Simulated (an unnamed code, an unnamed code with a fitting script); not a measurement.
# Mesh, cutoff and frequencies in RPA: LiHS (Ama2), part 2 of 3

How far must mesh and response cutoff go for RPA on LiHS (Ama2)?

unnamed code; EXX+RPA on LDA, plane waves, norm-conserving pseudopotentials.

So far. Step 7 (Response cutoff, 2×3×3 mesh, cutoffs to 240 eV, 845 …): Extrapolated from these cutoffs, the correlation energy is -4.43 eV per atom (fit error 0.02); such a limit moves with the range of cutoffs.

## 8. Bands, 2×3×3 mesh, cutoffs to 160 eV, 39 empty bands

Contents of input.yaml:

```yaml
crystal:
  lattice:
    - [6.15687, 0.0, 0.0]
    - [0.0, 2.809205, 2.75739]
    - [0.0, -2.809205, 2.75739]
  atoms:
    - { symbol: Li, position: [0.5, 0.50166, 0.50166] }
    - { symbol: Li, position: [0.0, 0.50166, 0.50166] }
    - { symbol: H, position: [0.25, 0.13309, 0.98349] }
    - { symbol: H, position: [0.75, 0.98349, 0.13309] }
    - { symbol: S, position: [0.75, 0.99876, 0.47534] }
    - { symbol: S, position: [0.25, 0.47534, 0.99876] }
kpoints:
  mp_grid: { grid: [2, 3, 3] }
hamiltonian:
  xc: lda
  pseudopotentials: { kind: nc, xc_functional: pbe }
scf:
  occupations: { method: fixed }
  lower_state_search: "off"
  convergence: { dr2_threshold: 1.0e-09 }
output:
  rpa_energy:
    ecut_chi_ladder: [96, 112, 128, 144, 160]
    long_wavelength: optical_limit
    n_empty_bands: 39
basis:
  ecutwfc: 1034.032677
  xc_grid: 3
```

Launch:

```sh
> dft run input.yaml --threads 16 --pin off --max-ram 27648MiB --backend cpu --events-out ev --progress --plain --runs-dir out
```

Output:

```text
[...]
Crystal: 6 atoms, lattice volume = 95.383 Å³
Basis set: ecut = 1034.032677 eV, 7221 PW (Γ), exchange–correlation on 216×135×135 points (27 copies of the dense FFT grid, shifted against one another)
Bands: 16, of which v1, the nominal top of the filled ones, is band 10 counted from 1 (9 counted from 0)
Symmetry: 4 space group operations
[...]
k-points: 8 of 18 (time reversal used)
[...]
( 0.5000,  0.0000,  0.3333)    0.73726     0.131904           0.126320   0.076860
    ( 0.0000,  0.3333, -0.3333)    0.74555     0.138109           0.132616   0.080174
    ( 0.0000,  0.3333,  0.3333)    0.75956     0.143045           0.137351   0.083124
    ( 0.5000,  0.3333, -0.3333)    0.90344     0.186155           0.177099   0.113556
  core–valence xc dropped  : E_EXX =      -966.468715 eV   E_EXX+RPA =      -992.122353 eV
  core–valence xc semilocal: E_EXX =     -1014.416580 eV   E_EXX+RPA =     -1040.070218 eV
[key lines of the parts left out:]
SCF converged after 8 iterations
Free energy (F): -1021.873514 eV
Fermi energy:    0.786787 eV
```

Elapsed: 13 s, on 16 threads of Arm Neoverse N1, shared host; peak memory 0.9 GiB.

This step gave:

```yaml
exact_exchange_energy: -219.6476 eV
rpa_correlation_energy: -25.65 eV
```

Extrapolated from these cutoffs, the correlation energy is -4.28 eV per atom (fit error 0.02); such a limit moves with the range of cutoffs.

## 9. Bands, 2×3×3 mesh, cutoffs to 160 eV, 41 empty bands, volume +5 %

Edit input.yaml of step 8 so:

```diff
@@ -2,5 +2,5 @@
   lattice:
-    - [6.15687, 0.0, 0.0]
-    - [0.0, 2.809205, 2.75739]
-    - [0.0, -2.809205, 2.75739]
+    - [6.2578202374, 0.0, 0.0]
+    - [0.0, 2.8552657275, 2.8026011503]
+    - [0.0, -2.8552657275, 2.8026011503]
   atoms:
@@ -25,3 +25,3 @@
     long_wavelength: optical_limit
-    n_empty_bands: 39
+    n_empty_bands: 41
 basis:
```

Output:

```text
[...]
Crystal: 6 atoms, lattice volume = 100.152 Å³
Basis set: ecut = 1034.032677 eV, 7609 PW (Γ), exchange–correlation on 216×135×135 points (27 copies of the dense FFT grid, shifted against one another)
Bands: 16, of which v1, the nominal top of the filled ones, is band 10 counted from 1 (9 counted from 0)
Symmetry: 4 space group operations
[...]
k-points: 8 of 18 (time reversal used)
[...]
( 0.5000,  0.0000,  0.3333)    0.72537     0.129759           0.124440   0.075714
    ( 0.0000,  0.3333, -0.3333)    0.73352     0.136012           0.130724   0.079025
    ( 0.0000,  0.3333,  0.3333)    0.74730     0.140935           0.135461   0.081935
    ( 0.5000,  0.3333, -0.3333)    0.88887     0.183391           0.174759   0.111933
  core–valence xc dropped  : E_EXX =      -966.490725 eV   E_EXX+RPA =      -992.098804 eV
  core–valence xc semilocal: E_EXX =     -1014.416387 eV   E_EXX+RPA =     -1040.024465 eV
[key lines of the parts left out:]
SCF converged after 8 iterations
Free energy (F): -1021.812727 eV
Fermi energy:    0.481197 eV
```

The job ended after 15 s (16 threads; peak memory 0.95 GiB).

Numbers from this step:

| Item | Value |
| --- | --- |
| exact exchange energy | -218.8640 eV |
| RPA correlation energy | -25.61 eV |

Extrapolated from these cutoffs, the correlation energy is -4.27 eV per atom (fit error 0.02); such a limit moves with the range of cutoffs.

## 10. Bands, 2×3×3 mesh, cutoffs to 160 eV, 132 empty bands

Edit input.yaml of step 9 so:

```diff
@@ -2,5 +2,5 @@
   lattice:
-    - [6.2578202374, 0.0, 0.0]
-    - [0.0, 2.8552657275, 2.8026011503]
-    - [0.0, -2.8552657275, 2.8026011503]
+    - [6.15687, 0.0, 0.0]
+    - [0.0, 2.809205, 2.75739]
+    - [0.0, -2.809205, 2.75739]
   atoms:
@@ -25,3 +25,3 @@
     long_wavelength: optical_limit
-    n_empty_bands: 41
+    n_empty_bands: 132
 basis:
```

Output:

```text
[...]
Crystal: 6 atoms, lattice volume = 95.383 Å³
Basis set: ecut = 1034.032677 eV, 7221 PW (Γ), exchange–correlation on 216×135×135 points (27 copies of the dense FFT grid, shifted against one another)
Bands: 16, of which v1, the nominal top of the filled ones, is band 10 counted from 1 (9 counted from 0)
Symmetry: 4 space group operations
[...]
k-points: 8 of 18 (time reversal used)
[...]
( 0.5000,  0.0000,  0.3333)    0.73726     0.131904           0.130122   0.076864
    ( 0.0000,  0.3333, -0.3333)    0.74555     0.138109           0.136322   0.080176
    ( 0.0000,  0.3333,  0.3333)    0.75956     0.143045           0.141200   0.083126
    ( 0.5000,  0.3333, -0.3333)    0.90344     0.186155           0.183448   0.113561
  core–valence xc dropped  : E_EXX =      -966.468715 eV   E_EXX+RPA =      -992.132090 eV
  core–valence xc semilocal: E_EXX =     -1014.416580 eV   E_EXX+RPA =     -1040.079956 eV
[key lines of the parts left out:]
SCF converged after 8 iterations
Free energy (F): -1021.873514 eV
Fermi energy:    0.786787 eV
```

It took 24 s on 16 threads; peak memory 2 GiB; 5.5 min of CPU time.

This step gave:

```yaml
exact_exchange_energy: -219.6476 eV
rpa_correlation_energy: -25.66 eV
```

Extrapolated from these cutoffs, the correlation energy is -4.28 eV per atom (fit error 0.02); such a limit moves with the range of cutoffs.

## 11. Bands, 2×3×3 mesh, cutoffs to 160 eV, 138 empty bands, volume +5 %

Edit input.yaml of step 10 so:

```diff
@@ -2,5 +2,5 @@
   lattice:
-    - [6.15687, 0.0, 0.0]
-    - [0.0, 2.809205, 2.75739]
-    - [0.0, -2.809205, 2.75739]
+    - [6.2578202374, 0.0, 0.0]
+    - [0.0, 2.8552657275, 2.8026011503]
+    - [0.0, -2.8552657275, 2.8026011503]
   atoms:
@@ -25,3 +25,3 @@
     long_wavelength: optical_limit
-    n_empty_bands: 132
+    n_empty_bands: 138
 basis:
```

Output:

```text
[...]
Crystal: 6 atoms, lattice volume = 100.152 Å³
Basis set: ecut = 1034.032677 eV, 7609 PW (Γ), exchange–correlation on 216×135×135 points (27 copies of the dense FFT grid, shifted against one another)
Bands: 16, of which v1, the nominal top of the filled ones, is band 10 counted from 1 (9 counted from 0)
Symmetry: 4 space group operations
[...]
k-points: 8 of 18 (time reversal used)
[...]
( 0.5000,  0.0000,  0.3333)    0.72537     0.129759           0.128029   0.075717
    ( 0.0000,  0.3333, -0.3333)    0.73352     0.136012           0.134282   0.079027
    ( 0.0000,  0.3333,  0.3333)    0.74730     0.140935           0.139146   0.081936
    ( 0.5000,  0.3333, -0.3333)    0.88887     0.183391           0.180769   0.111938
  core–valence xc dropped  : E_EXX =      -966.490725 eV   E_EXX+RPA =      -992.105980 eV
  core–valence xc semilocal: E_EXX =     -1014.416387 eV   E_EXX+RPA =     -1040.031642 eV
[key lines of the parts left out:]
SCF converged after 8 iterations
Free energy (F): -1021.812727 eV
Fermi energy:    0.481197 eV
```

Run time: 28 s. Hardware: 16 threads; peak memory 2.1 GiB; 6 min of CPU time.

Numbers from this step:

- exact exchange energy: -218.8640 eV
- RPA correlation energy: -25.62 eV

Extrapolated from these cutoffs, the correlation energy is -4.27 eV per atom (fit error 0.02); such a limit moves with the range of cutoffs.

## 12. k mesh, 2×2×2 mesh, cutoffs to 160 eV, 438 empty bands

input.yaml, the sections that differ from step 11:

```yaml
crystal:
  lattice:
    - [6.15687, 0.0, 0.0]
    - [0.0, 2.809205, 2.75739]
    - [0.0, -2.809205, 2.75739]
  atoms:
    - { symbol: Li, position: [0.5, 0.50166, 0.50166] }
    - { symbol: Li, position: [0.0, 0.50166, 0.50166] }
    - { symbol: H, position: [0.25, 0.13309, 0.98349] }
    - { symbol: H, position: [0.75, 0.98349, 0.13309] }
    - { symbol: S, position: [0.75, 0.99876, 0.47534] }
    - { symbol: S, position: [0.25, 0.47534, 0.99876] }
kpoints:
  mp_grid: { grid: [2, 2, 2] }
output:
  rpa_energy:
    ecut_chi_ladder: [96, 112, 128, 144, 160]
    long_wavelength: optical_limit
    n_empty_bands: 438
# hamiltonian, scf, basis: as in step 11
```

Output:

```text
[...]
Crystal: 6 atoms, lattice volume = 95.383 Å³
Basis set: ecut = 1034.032677 eV, 7221 PW (Γ), exchange–correlation on 216×135×135 points (27 copies of the dense FFT grid, shifted against one another)
Bands: 16, of which v1, the nominal top of the filled ones, is band 10 counted from 1 (9 counted from 0)
Symmetry: 4 space group operations
[...]
k-points: 6 of 8
[...]
( 0.0000,  0.0000,  0.5000)    0.79824     0.150451           0.150074   0.089048
    ( 0.5000,  0.0000,  0.5000)    0.94739     0.195931           0.195389   0.119638
    ( 0.0000,  0.5000, -0.5000)    1.11832     0.256176           0.255405   0.163995
    ( 0.5000,  0.5000, -0.5000)    1.22923     0.291974           0.291027   0.193568
  core–valence xc dropped  : E_EXX =      -966.168217 eV   E_EXX+RPA =      -991.889765 eV
  core–valence xc semilocal: E_EXX =     -1014.127372 eV   E_EXX+RPA =     -1039.848920 eV
[key lines of the parts left out:]
SCF converged after 8 iterations
Free energy (F): -1021.448625 eV
Fermi energy:    0.852673 eV
```

Wall time 27 s (16 threads); peak memory 3.7 GiB; 5.8 min of CPU time.

Numbers from this step:

```
exact exchange energy  : -220.1194 eV
RPA correlation energy : -25.72 eV
```

Extrapolated from these cutoffs, the correlation energy is -4.29 eV per atom (fit error 0.02); such a limit moves with the range of cutoffs.

## 13. k mesh, 2×2×2 mesh, cutoffs to 160 eV, 460 empty bands, volume +5 %

Edit input.yaml of step 12 so:

```diff
@@ -2,5 +2,5 @@
   lattice:
-    - [6.15687, 0.0, 0.0]
-    - [0.0, 2.809205, 2.75739]
-    - [0.0, -2.809205, 2.75739]
+    - [6.2578202374, 0.0, 0.0]
+    - [0.0, 2.8552657275, 2.8026011503]
+    - [0.0, -2.8552657275, 2.8026011503]
   atoms:
@@ -25,3 +25,3 @@
     long_wavelength: optical_limit
-    n_empty_bands: 438
+    n_empty_bands: 460
 basis:
```

Output:

```text
[...]
Crystal: 6 atoms, lattice volume = 100.152 Å³
Basis set: ecut = 1034.032677 eV, 7609 PW (Γ), exchange–correlation on 216×135×135 points (27 copies of the dense FFT grid, shifted against one another)
Bands: 16, of which v1, the nominal top of the filled ones, is band 10 counted from 1 (9 counted from 0)
Symmetry: 4 space group operations
[...]
k-points: 6 of 8
[...]
( 0.0000,  0.0000,  0.5000)    0.78536     0.148294           0.147928   0.087767
    ( 0.5000,  0.0000,  0.5000)    0.93211     0.193185           0.192663   0.117910
    ( 0.0000,  0.5000, -0.5000)    1.10028     0.252999           0.252255   0.161745
    ( 0.5000,  0.5000, -0.5000)    1.20940     0.288350           0.287438   0.190922
  core–valence xc dropped  : E_EXX =      -966.216292 eV   E_EXX+RPA =      -991.904471 eV
  core–valence xc semilocal: E_EXX =     -1014.152346 eV   E_EXX+RPA =     -1039.840525 eV
[key lines of the parts left out:]
SCF converged after 8 iterations
Free energy (F): -1021.419606 eV
Fermi energy:    0.544930 eV
```

Wall time 30 s (16 threads); peak memory 4 GiB.

This step gave:

| Quantity | Value |
| --- | --- |
| exact exchange energy | -219.3169 eV |
| RPA correlation energy | -25.69 eV |

Extrapolated from these cutoffs, the correlation energy is -4.28 eV per atom (fit error 0.02); such a limit moves with the range of cutoffs.

## 14. k mesh, 3×4×4 mesh, cutoffs to 160 eV, 438 empty bands

input.yaml, the sections that differ from step 13:

```yaml
crystal:
  lattice:
    - [6.15687, 0.0, 0.0]
    - [0.0, 2.809205, 2.75739]
    - [0.0, -2.809205, 2.75739]
  atoms:
    - { symbol: Li, position: [0.5, 0.50166, 0.50166] }
    - { symbol: Li, position: [0.0, 0.50166, 0.50166] }
    - { symbol: H, position: [0.25, 0.13309, 0.98349] }
    - { symbol: H, position: [0.75, 0.98349, 0.13309] }
    - { symbol: S, position: [0.75, 0.99876, 0.47534] }
    - { symbol: S, position: [0.25, 0.47534, 0.99876] }
kpoints:
  mp_grid: { grid: [3, 4, 4] }
output:
  rpa_energy:
    ecut_chi_ladder: [96, 112, 128, 144, 160]
    long_wavelength: optical_limit
    n_empty_bands: 438
# hamiltonian, scf, basis: as in step 13
```

Output:

```text
[...]
Crystal: 6 atoms, lattice volume = 95.383 Å³
Basis set: ecut = 1034.032677 eV, 7221 PW (Γ), exchange–correlation on 216×135×135 points (27 copies of the dense FFT grid, shifted against one another)
Bands: 16, of which v1, the nominal top of the filled ones, is band 10 counted from 1 (9 counted from 0)
Symmetry: 4 space group operations
[...]
k-points: 14 of 48 (time reversal used)
[...]
( 0.3333,  0.0000,  0.2500)    0.52442     0.073424           0.073262   0.040490
    ( 0.0000,  0.2500, -0.2500)    0.55916     0.084464           0.084279   0.046584
    ( 0.0000,  0.2500,  0.2500)    0.56967     0.087638           0.087446   0.048318
    ( 0.3333,  0.2500, -0.2500)    0.65451     0.110026           0.109772   0.062516
  core–valence xc dropped  : E_EXX =      -966.486050 eV   E_EXX+RPA =      -992.114019 eV
  core–valence xc semilocal: E_EXX =     -1014.432070 eV   E_EXX+RPA =     -1040.060039 eV
[key lines of the parts left out:]
SCF converged after 8 iterations
Free energy (F): -1021.923052 eV
Fermi energy:    0.774573 eV
```

The job ended after 3.2 min (16 threads; peak memory 12 GiB).

This step gave:

* exact exchange energy: -219.5556 eV
* RPA correlation energy: -25.63 eV

Extrapolated from these cutoffs, the correlation energy is -4.27 eV per atom (fit error 0.02); such a limit moves with the range of cutoffs.

## 15. k mesh, 3×4×4 mesh, cutoffs to 160 eV, 460 empty bands, volume +5 %

Edit input.yaml of step 14 so:

```diff
@@ -2,5 +2,5 @@
   lattice:
-    - [6.15687, 0.0, 0.0]
-    - [0.0, 2.809205, 2.75739]
-    - [0.0, -2.809205, 2.75739]
+    - [6.2578202374, 0.0, 0.0]
+    - [0.0, 2.8552657275, 2.8026011503]
+    - [0.0, -2.8552657275, 2.8026011503]
   atoms:
@@ -25,3 +25,3 @@
     long_wavelength: optical_limit
-    n_empty_bands: 438
+    n_empty_bands: 460
 basis:
```

Output:

```text
[...]
Crystal: 6 atoms, lattice volume = 100.152 Å³
Basis set: ecut = 1034.032677 eV, 7609 PW (Γ), exchange–correlation on 216×135×135 points (27 copies of the dense FFT grid, shifted against one another)
Bands: 16, of which v1, the nominal top of the filled ones, is band 10 counted from 1 (9 counted from 0)
Symmetry: 4 space group operations
[...]
k-points: 14 of 48 (time reversal used)
[...]
( 0.3333,  0.0000,  0.2500)    0.51596     0.072109           0.071953   0.039877
    ( 0.0000,  0.2500, -0.2500)    0.55014     0.083041           0.082863   0.045897
    ( 0.0000,  0.2500,  0.2500)    0.56048     0.086199           0.086014   0.047615
    ( 0.3333,  0.2500, -0.2500)    0.64395     0.108185           0.107940   0.061593
  core–valence xc dropped  : E_EXX =      -966.505372 eV   E_EXX+RPA =      -992.089645 eV
  core–valence xc semilocal: E_EXX =     -1014.429368 eV   E_EXX+RPA =     -1040.013641 eV
[key lines of the parts left out:]
SCF converged after 8 iterations
Free energy (F): -1021.857792 eV
Fermi energy:    0.469519 eV
```

The job ended after 3.9 min (16 threads; peak memory 13 GiB).

Numbers from this step:

- exact exchange energy: -218.7766 eV
- RPA correlation energy: -25.58 eV

Extrapolated from these cutoffs, the correlation energy is -4.26 eV per atom (fit error 0.02); such a limit moves with the range of cutoffs.

## 16. Long-wave term, 2×3×3 mesh, cutoffs to 160 eV, 438 empty bands

input.yaml, the sections that differ from step 15:

```yaml
crystal:
  lattice:
    - [6.15687, 0.0, 0.0]
    - [0.0, 2.809205, 2.75739]
    - [0.0, -2.809205, 2.75739]
  atoms:
    - { symbol: Li, position: [0.5, 0.50166, 0.50166] }
    - { symbol: Li, position: [0.0, 0.50166, 0.50166] }
    - { symbol: H, position: [0.25, 0.13309, 0.98349] }
    - { symbol: H, position: [0.75, 0.98349, 0.13309] }
    - { symbol: S, position: [0.75, 0.99876, 0.47534] }
    - { symbol: S, position: [0.25, 0.47534, 0.99876] }
kpoints:
  mp_grid: { grid: [2, 3, 3] }
output:
  rpa_energy:
    ecut_chi_ladder: [96, 112, 128, 144, 160]
    long_wavelength: neglected
    n_empty_bands: 438
# hamiltonian, scf, basis: as in step 15
```

Output:

```text
[...]
Crystal: 6 atoms, lattice volume = 95.383 Å³
Basis set: ecut = 1034.032677 eV, 7221 PW (Γ), exchange–correlation on 216×135×135 points (27 copies of the dense FFT grid, shifted against one another)
Bands: 16, of which v1, the nominal top of the filled ones, is band 10 counted from 1 (9 counted from 0)
Symmetry: 4 space group operations
[...]
k-points: 8 of 18 (time reversal used)
[...]
( 0.5000,  0.0000,  0.3333)    0.73726     0.131904           0.131579   0.076866
    ( 0.0000,  0.3333, -0.3333)    0.74555     0.138109           0.137777   0.080178
    ( 0.0000,  0.3333,  0.3333)    0.75956     0.143045           0.142698   0.083129
    ( 0.5000,  0.3333, -0.3333)    0.90344     0.186155           0.185660   0.113565
  core–valence xc dropped  : E_EXX =      -966.781746 eV   E_EXX+RPA =      -992.291362 eV
  core–valence xc semilocal: E_EXX =     -1014.729612 eV   E_EXX+RPA =     -1040.239228 eV
[key lines of the parts left out:]
SCF converged after 8 iterations
Free energy (F): -1021.873514 eV
Fermi energy:    0.786787 eV
```

It took 78 s on 16 threads; peak memory 7 GiB; 18 min of CPU time.

This step gave:

| Quantity | Value |
| --- | --- |
| exact exchange energy | -219.9606 eV |
| RPA correlation energy | -25.51 eV |

Extrapolated from these cutoffs, the correlation energy is -4.25 eV per atom (fit error 0.02); such a limit moves with the range of cutoffs.

## 17. Long-wave term, 2×3×3 mesh, cutoffs to 160 eV, 460 empty bands, volume +5 %

Edit input.yaml of step 16 so:

```diff
@@ -2,5 +2,5 @@
   lattice:
-    - [6.15687, 0.0, 0.0]
-    - [0.0, 2.809205, 2.75739]
-    - [0.0, -2.809205, 2.75739]
+    - [6.2578202374, 0.0, 0.0]
+    - [0.0, 2.8552657275, 2.8026011503]
+    - [0.0, -2.8552657275, 2.8026011503]
   atoms:
@@ -25,3 +25,3 @@
     long_wavelength: neglected
-    n_empty_bands: 438
+    n_empty_bands: 460
 basis:
```

Output:

```text
[...]
Crystal: 6 atoms, lattice volume = 100.152 Å³
Basis set: ecut = 1034.032677 eV, 7609 PW (Γ), exchange–correlation on 216×135×135 points (27 copies of the dense FFT grid, shifted against one another)
Bands: 16, of which v1, the nominal top of the filled ones, is band 10 counted from 1 (9 counted from 0)
Symmetry: 4 space group operations
[...]
k-points: 8 of 18 (time reversal used)
[...]
( 0.5000,  0.0000,  0.3333)    0.72537     0.129759           0.129445   0.075720
    ( 0.0000,  0.3333, -0.3333)    0.73352     0.136012           0.135690   0.079029
    ( 0.0000,  0.3333,  0.3333)    0.74730     0.140935           0.140603   0.081938
    ( 0.5000,  0.3333, -0.3333)    0.88887     0.183391           0.182911   0.111941
  core–valence xc dropped  : E_EXX =      -966.792791 eV   E_EXX+RPA =      -992.261156 eV
  core–valence xc semilocal: E_EXX =     -1014.718452 eV   E_EXX+RPA =     -1040.186818 eV
[key lines of the parts left out:]
SCF converged after 8 iterations
Free energy (F): -1021.812727 eV
Fermi energy:    0.481197 eV
```

Wall time 93 s (16 threads); peak memory 7.6 GiB.

This step gave:

```yaml
exact_exchange_energy: -219.1661 eV
rpa_correlation_energy: -25.47 eV
```

Extrapolated from these cutoffs, the correlation energy is -4.24 eV per atom (fit error 0.02); such a limit moves with the range of cutoffs.

(Continued in part 3 of 3.)

[Paths, hosts, dates, memory and timing lines, banners, echoed tables and standing remarks are left out of the program output.]

[Logs are printed without paths, hosts, clocks, repeated set-up lines and the standing remarks that a program may print on its own settings, such as how far it seeks lower states.]

[Runs of the session that timed out or met a known fault of the program may be left out.]

[Hosts, paths, dates, database ids (printed as entryN), source tags and the programs' standing remarks are cut or masked in the printed files.]
